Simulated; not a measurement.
# 2H-VSeTe monolayer: dipole of the cell against applied field, fitted and tested on a withheld row

System: 2H-VSeTe monolayer, 1 Te, 1 V and 1 Se in the cell. Cell as run: a = 3.577, b = 3.294, c = 21.556 Å, angles 90.0, 90.0, 117.4°, 3 atoms. From the study “2H-VSeTe monolayer in a perpendicular field”.

Method: plane-wave DFT, PBE+U-D3(BJ), built-in PAW; response to a field along the normal, atoms held. The program's warnings: filled band counts differ across k points, stability check not made and xc potential rough in thin density. There is no gap over 0.03 eV, with or without the field. Spin-orbit coupling is left out, which matters for the bands of elements this heavy.

Results; the value marked ? is withheld:

| applied field (V/Å) | dipole of the cell (e·Å) |
| --- | --- |
| -0.3 | -0.1575 |
| -0.1 | -0.0876 |
| 0 | -0.0526 |
| 0.1 | ? |
| 0.5 | 0.1228 |

Fit the rows given and predict the dipole of the cell at applied field = 0.1 V/Å.

**Law.** In a weak field the induced dipole is proportional to the field, so the points should lie on a straight line whose intercept is the permanent dipole. In symbols, p = c0 + c1 F, with dipole of the cell in e·Å.

**Fit.** Least squares on 4 rows: the means are 0.025 for F and -0.043725 for the value; the sums about the means are Sxx = 0.3475 and Sxy = 0.121782. So c1 = Sxy/Sxx = 0.350453 and c0 = -0.043725 − c1 × 0.025 = -0.052486.

| applied field (V/Å) | computed | fit | computed − fit |
| --- | --- | --- | --- |
| -0.3 | -0.1575 | -0.15762 | 0.00012 |
| -0.1 | -0.0876 | -0.08753 | -0.00007 |
| 0 | -0.0526 | -0.05249 | -0.00011 |
| 0.5 | 0.1228 | 0.12274 | 0.00006 |

The slope, 0.35 e Å²/V, is the response of the cell; times 14.40 eV Å it is a polarisability volume α of 5.05 Å³. Over the cell's area of 10.46 Å², 4πα/A = 6.06 Å, which in a slab model is d (1 − 1/ε).

**Prediction.** At applied field = 0.1 V/Å the law predicts -0.01744 e·Å. The computed value is -0.0176 e·Å, 0.00016 below the prediction. The row lies between fitted rows, so this is an interpolation. The miss is 1.7 times the rms residual of the fit, 0.00010.

Measured cost of this study's runs, whether or not they are used above (PBE+U-D3(BJ), spin-polarised, VTeSe, 3 atoms, k-mesh 18×18×1, cutoff 420 eV), all on 4 threads of AMD EPYC 9R45 (Zen 5), shared host:

| run | runs | wall time |
| --- | --- | --- |
| SCF, bands and DOS | 2 | 94 s to 1.9 min each |
| SCF and bands | 3 | 1.7 to 2 min each |

[Hosts, paths, dates, database ids (printed as entryN), source tags and the programs' standing remarks are cut or masked in the printed files.]

[Maps of the electrostatic potential energy from the program leave out the sawtooth potential of an applied field or a dipole correction, so their vacuum need not be flat; planar profiles and work functions include it.]
